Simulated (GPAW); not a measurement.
Si2MoN4 (MoSi2N4-type monolayer), treated twice.

The cell holds 7 atoms: 1 Mo, 4 N and 2 Si. Cell: a = 2.866 Å, b = 2.866 Å, c = 17.900 Å, α = 90.0°, β = 90.0°, γ = 120.0°. Vacuum lies along c.

```xyz
7
Lattice="2.8663 0.0000 0.0000 -1.4332 2.4823 0.0000 0.0000 0.0000 17.9000" Properties=species:S:1:pos:R:3
Mo    0.0000    0.0000    8.9500
N     0.0000    1.6549   10.1750
N     0.0000    1.6549    7.7250
Si    0.0000    1.6549   11.9105
Si    0.0000    1.6549    5.9895
N     1.4332    0.8274   12.4173
N     1.4332    0.8274    5.4827
```

The structure was relaxed with LDA. The runs that relaxed it are not among those shown.

The first (GPAW, one-shot HSE06 on LDA, PAW, 12×12×1 mesh, static) moved the gap on the mesh from 1.76 eV to 2.42 eV.

What gap does the second give (GPAW, G0W0 on LDA, extrapolated in the cutoff, PAW, 12×12×1 mesh, screening to 80 eV, full frequency, Hilbert transform)?

2.90 eV, that is +0.48 eV from the first. The hybrid holds a fixed share of exchange, while G0W0 computes the screening of this system.

These stock PAW sets were not made for GW.

In the G0W0, extrapolated in the cutoff run levels were corrected at 2 k points alone, so a gap called «on the mesh» is the least over those, and an edge elsewhere would be missed.

Measured cost of this study's runs, whether or not they are used above (GPAW, Si2MoN4, 7 atoms, k-mesh 12×12×1, cutoff 600 eV), all on 16 MPI ranks of Arm Neoverse V2, shared host:

| run | level | bands | screening cutoff | frequencies | wall time |
| --- | --- | --- | --- | --- | --- |
| SCF | LDA | – | – | – | 11 s |
| states at fixed density | LDA | 216 | – | – | 80 s |
| hybrid levels | HSE06 on LDA | – | – | – | 5 s |
| G0W0 | LDA | – | 80 eV | full frequency | 11 min |

Each time is that of one step. Some steps read the files of earlier runs, which need not all be listed here.

[Paths, hosts, dates, memory and timing lines, banners, echoed tables and standing remarks are left out of the program output.]

[Logs are printed without paths, hosts, clocks, repeated set-up lines and the standing remarks that a program may print on its own settings, such as how far it seeks lower states.]

[Runs of the session that timed out or met a known fault of the program may be left out.]

[Hosts, paths, dates, database ids (printed as entryN), source tags and the programs' standing remarks are cut or masked in the printed files.]
